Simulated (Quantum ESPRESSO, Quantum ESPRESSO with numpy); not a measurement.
# Calculated records

```xyz
8
Lattice="5.420 0.000 0.000 0.000 5.420 0.000 0.000 0.000 5.420" Properties=species:S:1:pos:R:3 pbc="T T T" subject="Zn4SeS3 (ordered alloy, x = 0.25, cubic ordering, run in its primitive cell, cell built by hand): band edges, effective masses and transport" method="DFT PBEsol, scalar-relativistic, plane waves, GBRV ultrasoft pseudopotentials" program="Quantum ESPRESSO 7.5 and Quantum ESPRESSO with numpy post-processing" settings_of_one_run="cutoff 45 Ry, 4×4×4 k-mesh, fixed occupations, SCF threshold 1.00e-11 Ry" cost="6 runs, 14 min in all on 4 MPI ranks of Arm Neoverse V1, shared host (the runs of this entry)" notes="The structure was built from a prototype and need not be the compound’s stable phase. The valence top is 3-fold degenerate, so holes have several branches whose masses depend on direction. Spin–orbit coupling, left out here, would split a branch off, which lowers the hole density of states and the p-type Seebeck coefficient. Semilocal functionals usually give gaps that are too small, and light masses that are too light along with them. Spin–orbit coupling is left out, which can shift and split bands of the heavier elements." gap="1.800 eV, direct" valence_band_maximum="Γ" conduction_band_minimum="Γ" electron_masses_m="0.151, 0.151, 0.151" hole_masses_along_100_from_the_top_branch_down_m="0.638, 0.638, 0.157" hole_masses_along_111_from_the_top_branch_down_m="1.38, 1.38, 0.124" seebeck_coefficient_at_300_k_p_type_1e19_cm_minus3_x_y_z="395, 395, 395 µV/K"
Se    0.000    0.000    0.000
S     0.000    2.710    2.710
S     2.710    0.000    2.710
S     2.710    2.710    0.000
Zn    1.391    1.391    1.391
Zn    1.391    4.029    4.029
Zn    4.029    1.391    4.029
Zn    4.029    4.029    1.391
```

[Launcher and loader lines and one remark on files are left out of these logs.]

[Logs are printed without paths, hosts, clocks, repeated set-up lines and the standing remarks that a program may print on its own settings, such as how far it seeks lower states.]

[Hosts, paths, dates, database ids (printed as entryN), source tags and the programs' standing remarks are cut or masked in the printed files.]
